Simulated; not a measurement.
## BP/GaN: band offsets and transmission through a thin layer

Aim: the band alignment of BP/GaN and what a thin layer of the second crystal passes. The lead is BP zinc blende(111) and the layer set into it GaN zinc blende(111), on a common net of side 3.217 Å (+0.0 % and +0.0 % against typed lattice constants near PBE's). Layer spacings come from each crystal relaxed along the normal on that net, and the joins take bond lengths estimated from both crystals. The first steps treat the bulk crystals alone. r2SCAN has lattice constants of its own, so the true strain differs.

Calculated with an electronic-structure code; r2SCAN DFT, plane waves, PAW files, in the first sound run; inputs show where later runs differ.

## Step 1: Starting point

Symmetry: F-43m, No. 216, cubic system. The conventional cell has a = 4.550 Å, b = 4.550 Å, c = 4.550 Å, α = 90.00°, β = 90.00°, γ = 90.00°. Nearest to B lie 4 P at 1.97 Å. Nearest to P lie 4 B at 1.97 Å. Farther neighbours are not listed.

As a file:

```cif
data_structure
_symmetry_space_group_name_H-M 'F-43m'
_symmetry_Int_Tables_number 216
_cell_length_a 4.5498
_cell_length_b 4.5498
_cell_length_c 4.5498
_cell_angle_alpha 90.000
_cell_angle_beta 90.000
_cell_angle_gamma 90.000
_cell_volume 94.18
loop_
_atom_site_label
_atom_site_type_symbol
_atom_site_symmetry_multiplicity
_atom_site_Wyckoff_symbol
_atom_site_fract_x
_atom_site_fract_y
_atom_site_fract_z
_atom_site_occupancy
B1 B 4 a 0.00000 0.00000 0.00000 1
P1 P 4 c 0.25000 0.25000 0.25000 1
```

## Step 2: Relaxing along the normal, crystal BP zinc blende(111)

The crystal is held to the common net and relaxed along the normal.

Contents of input.yaml:

```yaml
crystal:
  lattice:
    - [3.217, 0.0, 0.0]
    - [-1.6085, 2.786003724, 0.0]
    - [0.0, 0.0, 7.8814070448]
  atoms:
    - { symbol: B, position: [0.0, 0.0, 0.0] }
    - { symbol: P, position: [0.0, 0.0, 0.25] }
    - { symbol: B, position: [0.3333333333, 0.6666666667, 0.3333333333] }
    - { symbol: P, position: [0.3333333333, 0.6666666667, 0.5833333333] }
    - { symbol: B, position: [0.6666666667, 0.3333333333, 0.6666666667] }
    - { symbol: P, position: [0.6666666667, 0.3333333333, 0.9166666667] }
kpoints:
  mp_grid: { grid: [8, 8, 4] }
scf:
  occupations: { method: fixed }
  max_iter: 120
hamiltonian:
  xc: r2scan
output: {}
relax:
  f_tol: 0.01
  max_steps: 40
  cell: { fix: [a, b, angles] }
```

Launch:

```console
dft run input.yaml --threads 4 --pin off --max-ram 10240MiB --backend cpu --events-out ev --progress --plain --runs-dir out
```

Numbers of over 12 decimals in the logs are rounded to 6 here.

Output:

```text
Engine: dft, aarch64-unknown-linux-gnu
Pseudopotentials: kind: paw
Pseudopotential: B, paw, valence charge 3, recommended cutoff 500 eV (meta_gga), B.paw
Pseudopotential: P, paw, valence charge 5, recommended cutoff 500 eV (meta_gga), P.paw
Functional definition: r2SCAN
  parameter k0 = 0.174
  parameter k1 = 0.065
  parameter a1 = 4.9479
  exchange = r2scan_x(k0 = k0, k1 = k1, a1 = a1)
  correlation = r2scan_c
Crystal: 6 atoms, lattice volume = 70.638 Å³
Basis set: ecut = 500 eV, 1811 PW (Γ), exchange–correlation on 96×96×240 points (64 copies of the dense FFT grid, shifted against one another)
Bands: 18, of which v1, the nominal top of the filled ones, is band 12 counted from 1 (11 counted from 0)
Symmetry: 18 space group operations
Space group: R3m (ITA 160), of the structure as read, at distance tolerance 4.1e-5 Å
k-points: 35 of 256 (time reversal used)
Non-local potential: B, projectors of the file, l = 0: 2, l = 1: 2, l = 2: 1
Non-local potential: P, projectors of the file, l = 0: 2, l = 1: 2, l = 2: 2
PAW form: soft (Blöchl's): semilocal exchange-correlation on the pseudo side does not see the compensation charge
PAW frozen core: B, regenerated for the run's functional (the file was generated under x = pbe(κ = 0.804, μ = 0.219515), c = pbe(β = 0.066725))
PAW frozen core: P, regenerated for the run's functional (the file was generated under x = pbe(κ = 0.804, μ = 0.219515), c = pbe(β = 0.066725))
PAW one-centre angular grid: B, 302 points (default); XC on 160 Gauss nodes
PAW one-centre angular grid: P, 302 points (default); XC on 160 Gauss nodes
Initial density: superposition of atomic densities (neutral atoms: chi_scale 0, normalization atom), corrected by the library's trained network
Initial wavefunctions: pseudopotential atomic-orbital guess
Functional: x = r2scan, c = r2scan; τ floored in thin density (d = 2e-4 eV/Å³)
SCF iter   1: F=—  HF=-2749.950243 eV  |F-HF|=—  |Δ(HF+E_count)|=         —  Δρ=4.40e-3  dr2=6.87e-3  dr2_τ=3.84e-1  ethr=1.77e-3  ⟨swp⟩=5.1  Hψ=3278  notcnv=0  defer=102
preconditioner: auto → none  [insulator: Δε(μ)=1.412 eV  Ē_g=11.418 eV  n_scr=10 (ndim 8)  ℏωp=21.6 eV  f_vac=0.000  ε∞_Penn≈4.6]
SCF iter   2: F=—  HF=-2750.056048 eV  |F-HF|=—  |Δ(HF+E_count)|=   1.06e-1  Δρ=2.91e-3  dr2=2.77e-3  dr2_τ=1.03e-4  ethr=2.86e-5  ⟨swp⟩=3.0  Hψ=1479  notcnv=0  defer=136
SCF iter   3: F=—  HF=-2750.056306 eV  |F-HF|=—  |Δ(HF+E_count)|=   2.58e-4  Δρ=8.43e-4  dr2=3.82e-4  dr2_τ=2.80e-5  ethr=1.15e-5  ⟨swp⟩=3.0  Hψ=1069  notcnv=0  defer=101
automatic band count: iteration 3 solves 17 bands in place of 18: the levels show a gap, and the empty bands left out lie too high to hold charge; the band table lists the bands solved (type scf.n_extra_bands for more)
SCF iter   4: F=—  HF=-2750.056287 eV  |F-HF|=—  |Δ(HF+E_count)|=   1.96e-5  Δρ=2.26e-4  dr2=1.84e-5  dr2_τ=1.03e-6  ethr=1.59e-6  ⟨swp⟩=2.4  Hψ=932  notcnv=0  defer=98
SCF iter   5: F=—  HF=-2750.056292 eV  |F-HF|=—  |Δ(HF+E_count)|=   4.89e-6  Δρ=2.96e-5  dr2=1.67e-7  dr2_τ=4.36e-8  ethr=7.67e-8  ⟨swp⟩=2.5  Hψ=990  notcnv=0  defer=95
SCF iter   6: F=-2750.056292 eV  HF=-2750.056292 eV  |F-HF|=3.00e-8  |Δ(HF+E_count)|=   2.75e-7  Δρ=1.35e-5  dr2=6.02e-8  dr2_τ=2.79e-9  ethr=4.17e-10  ⟨swp⟩=4.9  Hψ=2101  notcnv=0
SCF 1 converged in 6 iterations: F = -2750.056292 eV  dr2 = 6.02e-8
  greatest PAW one-centre occupation: 0.773 electrons in one spin orbital (limit 2), on the P atom at site 5 (counted from 0), in its partial waves of l = 0
relax step   1: F+E_penalty+E_count = -2750.05629183 eV  Δ(F+E_penalty+E_count) = +0.000e0 eV  max|allowed force component| = 7.834e-5 eV/Å  Δτ_max = 0.0000 Å  P = -1.454 GPa  Ω = 70.638 Å³  fix = [a, b, alpha, beta, gamma]  reactions: a -1.410, b -1.410 GPa  (6 SCF iters, dr2 threshold 1.00e-7 eV, accepted)
Crystal: 6 atoms, lattice volume = 70.398 Å³
Initial density: handed on by an earlier stage of this run
Initial wavefunctions: those handed on with the density
iter 1 solved again at ethr=1.51e-6 eV; its pass at ethr=3.10e-3 eV (dr2=3.62e-4 eV) is discarded
SCF iter   1: F=—  HF=-2750.057363 eV  |F-HF|=—  |Δ(HF+E_count)|=         —  Δρ=6.42e-4  dr2=3.51e-4  dr2_τ=7.41e-5  ethr=1.51e-6  ⟨swp⟩=3.1  Hψ=2928  notcnv=0  defer=32
automatic band count: iteration 1 solves 15 bands in place of 18: the levels show a gap, and the empty bands left out lie too high to hold charge; the band table lists the bands solved (type scf.n_extra_bands for more)
preconditioner: auto → none  [insulator: Δε(μ)=1.420 eV  Ē_g=10.423 eV  n_scr=10 (ndim 8)  ℏωp=21.7 eV  f_vac=0.000  ε∞_Penn≈5.3]
SCF iter   2: F=—  HF=-2750.057437 eV  |F-HF|=—  |Δ(HF+E_count)|=   7.34e-5  Δρ=2.07e-4  dr2=2.67e-5  dr2_τ=1.93e-6  ethr=1.46e-6  ⟨swp⟩=2.1  Hψ=892  notcnv=0  defer=32
SCF iter   3: F=—  HF=-2750.057437 eV  |F-HF|=—  |Δ(HF+E_count)|=   9.64e-8  Δρ=6.48e-5  dr2=1.81e-6  dr2_τ=1.29e-7  ethr=1.11e-7  ⟨swp⟩=2.5  Hψ=935  notcnv=0  defer=32
SCF iter   4: F=-2750.057438 eV  HF=-2750.057437 eV  |F-HF|=6.31e-8  |Δ(HF+E_count)|=   7.74e-7  Δρ=1.52e-5  dr2=6.22e-8  dr2_τ=2.46e-9  ethr=2.50e-9  ⟨swp⟩=5.0  Hψ=2096  notcnv=0
SCF 2 converged in 4 iterations: F = -2750.057438 eV  dr2 = 6.22e-8
relax step   2: F+E_penalty+E_count = -2750.05743753 eV  Δ(F+E_penalty+E_count) = -1.146e-3 eV  max|allowed force component| = 3.832e-2 eV/Å  Δτ_max = 0.0017 Å  P = -0.891 GPa  Ω = 70.398 Å³  energy of the carried Pulay correction = +3.003e-5 eV  fix = [a, b, alpha, beta, gamma]  reactions: a -1.238, b -1.238 GPa  (4 SCF iters, dr2 threshold 6.00e-7 eV, accepted)
Crystal: 6 atoms, lattice volume = 70.395 Å³
iter 1 solved again at ethr=9.80e-9 eV; its pass at ethr=3.10e-3 eV (dr2=2.35e-6 eV) is discarded
SCF iter   1: F=—  HF=-2750.057521 eV  |F-HF|=—  |Δ(HF+E_count)|=         —  Δρ=7.72e-5  dr2=2.68e-6  dr2_τ=2.42e-6  ethr=9.80e-9  ⟨swp⟩=2.8  Hψ=3028  notcnv=0  defer=31
automatic band count: iteration 1 solves 15 bands in place of 18: the levels show a gap, and the empty bands left out lie too high to hold charge; the band table lists the bands solved (type scf.n_extra_bands for more)
preconditioner: auto → none  [insulator: Δε(μ)=1.424 eV  Ē_g=10.422 eV  n_scr=10 (ndim 8)  ℏωp=21.7 eV  f_vac=0.000  ε∞_Penn≈5.3]
SCF iter   2: F=—  HF=-2750.057522 eV  |F-HF|=—  |Δ(HF+E_count)|=   9.13e-7  Δρ=3.64e-5  dr2=4.77e-7  dr2_τ=7.23e-9  ethr=9.80e-9  ⟨swp⟩=2.5  Hψ=941  notcnv=0  defer=29
SCF iter   3: F=-2750.057522 eV  HF=-2750.057522 eV  |F-HF|=2.64e-9  |Δ(HF+E_count)|=   6.84e-8  Δρ=4.67e-6  dr2=7.44e-9  dr2_τ=4.89e-10  ethr=4.04e-10  ⟨swp⟩=5.0  Hψ=2176  notcnv=0
SCF 3 converged in 3 iterations: F = -2750.057522 eV  dr2 = 7.44e-9
relax step   3: F+E_penalty+E_count = -2750.05752240 eV  Δ(F+E_penalty+E_count) = -8.487e-5 eV  max|allowed force component| = 1.959e-2 eV/Å  Δτ_max = 0.0005 Å  P = -0.885 GPa  Ω = 70.395 Å³  energy of the carried Pulay correction = +3.036e-5 eV  fix = [a, b, alpha, beta, gamma]  reactions: a -1.262, b -1.262 GPa  (3 SCF iters, dr2 threshold 9.70e-8 eV, accepted)
[...]
relax step   4: F+E_penalty+E_count = -2750.05755521 eV  Δ(F+E_penalty+E_count) = -3.280e-5 eV  max|allowed force component| = 2.408e-3 eV/Å  Δτ_max = 0.0004 Å  P = -0.863 GPa  Ω = 70.386 Å³  energy of the carried Pulay correction = +3.151e-5 eV  fix = [a, b, alpha, beta, gamma]  reactions: a -1.281, b -1.281 GPa  (3 SCF iters, dr2 threshold 4.25e-8 eV, accepted)
Initial wavefunctions: pseudopotential atomic-orbital guess (no wavefunctions were taken with the density)
iter 1 solved again at ethr=2.89e-7 eV; its pass at ethr=3.10e-3 eV (dr2=6.93e-5 eV) is discarded
SCF iter   1: F=—  HF=-2750.057523 eV  |F-HF|=—  |Δ(HF+E_count)|=         —  Δρ=8.38e-6  dr2=2.90e-8  dr2_τ=5.04e-9  ethr=2.89e-7  ⟨swp⟩=3.2  Hψ=5030  notcnv=0  defer=137
eigensolver tolerance schedule: the retry pair's looser diagonalisation over-reported the residual by 2387.21 of it (diagonalisation noise at 0.29 of the residual, at the tolerance the schedule requests for it); recorded, not acted on — ethr = c·dr2/N_el stays at c = 1.0e-1
preconditioner: auto → none  [insulator: Δε(μ)=1.431 eV  Ē_g=11.433 eV  n_scr=10 (ndim 8)  ℏωp=21.7 eV  f_vac=0.000  ε∞_Penn≈4.6]
SCF iter   2: F=—  HF=-2750.057523 eV  |F-HF|=—  |Δ(HF+E_count)|=   4.81e-7  Δρ=3.99e-6  dr2=4.66e-9  dr2_τ=5.98e-10  ethr=1.21e-10  ⟨swp⟩=3.0  Hψ=1166  notcnv=0  defer=125
SCF iter   3: F=—  HF=-2750.057523 eV  |F-HF|=—  |Δ(HF+E_count)|=   3.69e-9  Δρ=1.94e-6  dr2=1.01e-9  dr2_τ=9.89e-11  ethr=1.94e-11  ⟨swp⟩=2.8  Hψ=1020  notcnv=0  defer=125
SCF iter   4: F=-2750.057523 eV  HF=-2750.057523 eV  |F-HF|=6.37e-12  |Δ(HF+E_count)|=   1.22e-9  Δρ=1.22e-7  dr2=1.07e-11  dr2_τ=2.81e-12  ethr=1.00e-12  ⟨swp⟩=3.9  Hψ=2693  notcnv=0
SCF 5 converged in 4 iterations: F = -2750.057523 eV  dr2 = 1.07e-11
relax step   5: F+E_penalty+E_count = -2750.05752279 eV  Δ(F+E_penalty+E_count) = +3.242e-5 eV  max|allowed force component| = 2.414e-3 eV/Å  Δτ_max = 0.0000 Å  P = -0.863 GPa  Ω = 70.386 Å³  fix = [a, b, alpha, beta, gamma]  reactions: a -1.280, b -1.280 GPa  stress off target by 2.71e-2 GPa on what of the cell is left free  SCF on the basis re-selected at this cell (its energy is not comparable with the rows above)  (4 SCF iters)
basis re-selected at this cell: Δ(F+E_penalty+E_count) = +3.242e-5 eV, ΔP = +0.000 GPa vs the last step (what re-selecting the basis moved, of the pressure what is left beyond the Pulay correction that the steps carried, after the strain that the cell walked since its last selection, with what the two solves' SCF thresholds leave and, on support functions, any second-order correction that the steps lacked; it is no m [...]
SCF converged after 4 iterations
Free energy (F): -2750.057523 eV
Harris-Foulkes:  -2750.057523 eV  (|F-HF|=6.37e-12)
Internal energy: -2750.057523 eV  (E = F + TS)
E sigma→0 (E₀):  -2750.057523 eV
Fermi energy:    9.197275 eV
--- Per-component energies (eV) ---
  E_band       = 56.271271
  E_kinetic    = 363.691285
  E_local      = -201.339440  (includes V_loc(G=0)·N_el)
  E_nonlocal   = 132.382981
  E_hartree    = 51.303752
  E_xc         = -273.040613
  E_vxc        = -324.026890  (∫ρ·V_xc dr)
  E_paw        = -1967.455621  (= ΣΔE_a)
  E_vpaw       = -31.829372  (= ΣTr[D̂ρ^β])
  E_aug_tail   = -0.000003  (compensation charges beyond the density's cutoff)
  E_vtau       = 14.785212  (kinetic-family band-sum trace: ∫τ·v_τ [+ j·A + Jᵃ·Aᵃ] dr)
  E_ewald      = -855.272011
  E_core_change = -0.327853  (= ΣΔE_core)
  E_smearing   = -0.000000  (= −TS)
  E_closure    = 0.000000  (closes the sum)
  Σ components = -2750.057523   (vs F -2750.057523, Δ=0.00e0)
--- Forces (eV/Å), atoms counted from 1 ---
  atom   1  B     -0.00000000    -0.00000000     0.00241767
  atom   2  P      0.00000000     0.00000000    -0.00241094
  atom   3  B      0.00000000    -0.00000000     0.00241767
  atom   4  P     -0.00000000     0.00000000    -0.00241094
  atom   5  B     -0.00000000    -0.00000000     0.00241767
  atom   6  P      0.00000000     0.00000000    -0.00241094
  max |Σ_I F_I| component: 2.02e-5 eV/Å
--- Stress (GPa, compression-positive) ---
       -1.280262       0.000000       0.000000
        0.000000      -1.280262       0.000000
        0.000000       0.000000      -0.027066
  P = ⅓ Tr σ = -0.8625 GPa (-8.625 kbar)
--- Relaxed structure (4 steps of the walk, 4 accepted, 1 SCFs on fresh bases) ---
  F+E_penalty+E_count = -2750.05752279 eV   max|allowed force component| = 2.414e-3 eV/Å   (the final SCF, on the basis selected at the relaxed cell)
  cell:  # Å, volume = 70.3857 Å³
    - [3.217000, 0, 0]
    - [-1.608500, 2.786004, 0]
    - [0, 0, 7.853292]
  atoms:
    - { symbol: B, position: [0, 0, -9.854240791530492e-5] }
    - { symbol: P, position: [0, 0, 0.250099] }
    - { symbol: B, position: [0.333333, 0.666667, 0.333235] }
    - { symbol: P, position: [0.333333, 0.666667, 0.583432] }
    - { symbol: B, position: [0.666667, 0.333333, 0.666568] }
    - { symbol: P, position: [0.666667, 0.333333, 0.916765] }
```

Elapsed: 9 s, on 4 threads of Arm Neoverse V2, shared host; peak memory 0.46 GiB; 33 s of CPU time.

Relaxation path:

```
step  energy less that of the first step (eV)  largest force component (eV/Å)  pressure (GPa)  volume (Å³)
   1                                   0.0000                          0.0001           -1.45        70.64
   2                                  -0.0011                          0.0383           -0.89        70.40
   3                                  -0.0012                          0.0196           -0.88        70.39
   4                                  -0.0013                          0.0024           -0.86        70.39
  5*                                  -0.0012                          0.0024           -0.86        70.39
```

Relaxation steps marked * repeat the geometry before them on a plane-wave basis chosen anew for their cell, so energy and pressure can jump there.

Forces are held to the 18 operations that the run works with; a distortion that breaks them can't arise in this run.

```
     cell as run  before  after  change
           a (Å)   3.217  3.217  +0.0 %
           b (Å)   3.217  3.217  +0.0 %
           c (Å)   7.881  7.853  -0.4 %
volume (Å³/atom)   11.77  11.73  -0.4 %
```

Final coordinates:

```xyz
6
Lattice="3.2170 0.0000 0.0000 -1.6085 2.7860 0.0000 0.0000 0.0000 7.8533" Properties=species:S:1:pos:R:3 pbc="T T T"
B     0.0000    0.0000   -0.0008
P     0.0000    0.0000    1.9641
B     0.0000    1.8573    2.6170
P     0.0000    1.8573    4.5819
B     1.6085    0.9287    5.2348
P     1.6085    0.9287    7.1996
```

This step gave:

```
free energy  : -2750.0575 eV
Fermi energy : 9.197 eV
pressure     : -0.8625 GPa
```

The relaxation ends with a largest force component of 0.0024 eV/Å.

## Step 3: The bulk crystal and its band edges, crystal BP zinc blende(111)

The band edges of this cell are searched, off the mesh as well.

Contents of input.yaml:

```yaml
crystal:
  lattice:
    - [3.217, 0.0, 0.0]
    - [-1.6085, 2.786003724, 0.0]
    - [0.0, 0.0, 7.8532915489]
  atoms:
    - { symbol: B, position: [0.0, 0.0, -9.85424e-05] }
    - { symbol: P, position: [0.0, 0.0, 0.2500985424] }
    - { symbol: B, position: [0.3333333333, 0.6666666667, 0.3332347909] }
    - { symbol: P, position: [0.3333333333, 0.6666666667, 0.5834318757] }
    - { symbol: B, position: [0.6666666667, 0.3333333333, 0.6665681243] }
    - { symbol: P, position: [0.6666666667, 0.3333333333, 0.9167652091] }
kpoints:
  mp_grid: { grid: [12, 12, 4] }
  band_path: { path: [VBM, CBM], npoints: 24 }
scf:
  occupations: { method: fixed }
  max_iter: 120
hamiltonian:
  xc: r2scan
output:
  eigenvalues: true
checkpoint:
  write: BP.run
  compress: false
  write_wavefunctions: false
```

Output:

```text
[...]
Crystal: 6 atoms, lattice volume = 70.386 Å³
Basis set: ecut = 500 eV, 1811 PW (Γ), exchange–correlation on 96×96×240 points (64 copies of the dense FFT grid, shifted against one another)
Bands: 18, of which v1, the nominal top of the filled ones, is band 12 counted from 1 (11 counted from 0)
Symmetry: 18 space group operations
[...]
k-points: 69 of 576 (time reversal used)
[...]
SCF iter   1: F=—  HF=-2749.953944 eV  |F-HF|=—  |Δ(HF+E_count)|=         —  Δρ=4.39e-3  dr2=6.81e-3  dr2_τ=3.88e-1  ethr=1.77e-3  ⟨swp⟩=5.2  Hψ=6482  notcnv=0  defer=192
[...]
SCF iter   6: F=-2750.060567 eV  HF=-2750.060567 eV  |F-HF|=2.63e-8  |Δ(HF+E_count)|=   3.27e-7  Δρ=1.35e-5  dr2=6.17e-8  dr2_τ=2.74e-9  ethr=4.17e-10  ⟨swp⟩=9.9  Hψ=6383  notcnv=0
SCF 1 converged in 6 iterations: F = -2750.060567 eV  dr2 = 6.17e-8
[...]
NSCF: frozen V_eff on 34 k-points
[...]
SCF converged after 6 iterations
Free energy (F): -2750.060567 eV
[...]
Internal energy: -2750.060567 eV  (E = F + TS)
E sigma→0 (E₀):  -2750.060567 eV
Fermi energy:    9.196646 eV
[...]
--- Band table (eV; the first three rows and the last of 69) ---
  k-point 0: bands = [... 8 lower, 7.5948, 9.1662, 9.1662, 9.1966, 12.7513, 12.7513, 12.8080, 13.3274, ... 2 higher]
  k-point 1: bands = [... 8 lower, 7.9701, 8.1918, 8.9366, 8.9366, 13.0687, 13.0687, 13.1761, 13.2357, ... 2 higher]
  k-point 2: bands = [... 8 lower, 8.4534, 8.4534, 8.4534, 8.4534, 13.2021, 13.4578, 13.4578, 13.7210, ... 2 higher]
  k-point 68: bands = [... 8 lower, 3.4226, 5.0136, 5.0136, 5.0136, 14.0726, 14.0726, 14.0726, 15.2531, ... 2 higher]
```

The job ended after 13 s (4 threads; peak memory 0.47 GiB; 52 s of CPU time).

In the SCF lines HF is the Harris–Foulkes energy and dr2 the Hartree energy of the density residual, in eV; the loop may stop once dr2 is under the threshold and the program's other checks hold. Hψ counts applications of the Hamiltonian.

This step gave:

| Quantity | Value |
| --- | --- |
| free energy | -2750.0606 eV |
| gap on the k-mesh | 1.449 eV |
| gap on path | 1.397 eV, by band count; negative where bands overlap |
| edge places on path | 0, 0.9439 1/A along the path |

Electronic bands along the path, in eV, zero at the Fermi level (highest filled level under fixed occupations); v1 is the highest filled band, c1 the lowest empty one:

```
  point     v4     v3     v2     v1    c1    c2    c3    c4
    VBM  -1.60  -0.03  -0.03   0.00  3.55  3.55  3.61  4.13
halfway  -3.11  -2.07  -1.20  -0.79  2.83  4.14  4.18  4.71
    CBM  -4.16  -3.14  -2.17  -2.14  1.40  2.44  3.02  4.17
```

The searched edges give 1.40 eV, under the 1.45 eV of the mesh, which misses an edge.

[end of part 1 of 6]

[Logs are printed without paths, hosts, clocks, repeated set-up lines and the standing remarks that a program may print on its own settings, such as how far it seeks lower states.]

[Hosts, paths, dates, database ids (printed as entryN), source tags and the programs' standing remarks are cut or masked in the printed files.]
